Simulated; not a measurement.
Computed results, one entry a study.

```
Mn2Al4Mo: relaxing a made-up structure
1.0
    -2.09627    1.33593    8.66056
     2.09627   -1.33593    8.66056
     2.09627    1.33593   -8.66056
Mo Mn Al
1 2 4
Direct
  0.00000 0.50000 0.50000
  0.79532 0.79532 0.00000
  0.20468 0.20468 0.00000
  0.57256 0.07256 0.50000
  0.42744 0.92744 0.50000
  0.65488 0.65488 0.00000
  0.34512 0.34512 0.00000
# method: DFT, PBEsol, plane-wave PAW, files of the set soft_1, scalar-relativistic, ferromagnetic start, cell and ions relaxed at zero pressure; PAW set soft_1 (and 1 further level or step)
# program: unnamed code
# settings of one run: cutoff 420 eV, 10×10×10 k-mesh, Fermi-Dirac occupations, smearing width 0.05 eV, collinear spin, PAW set soft 1, starting moments 1 4 4 0 0 0 0 μB
# cost: 2 runs, 8.8 min in all on 4 threads of Arm Neoverse V1, shared host (the runs of this entry)
# notes: The run is spin-polarised, with a total moment of 4.49 μB a cell (absolute 5.11). Bands cross the Fermi level, so it is a metal or semimetal at this level.
# space group, relaxed: Immm
# conventional cell: a = 2.672, b = 4.193, c = 17.321 Å; α = 90.0°, β = 90.0°, γ = 90.0°
# volume per atom: 13.86 Å³ (guess 14.27)
# total moment: 4.49 μB in the cell of 7 atoms
```

[Logs are printed without paths, hosts, clocks, repeated set-up lines and the standing remarks that a program may print on its own settings, such as how far it seeks lower states.]

[Hosts, paths, dates, database ids (printed as entryN), source tags and the programs' standing remarks are cut or masked in the printed files.]
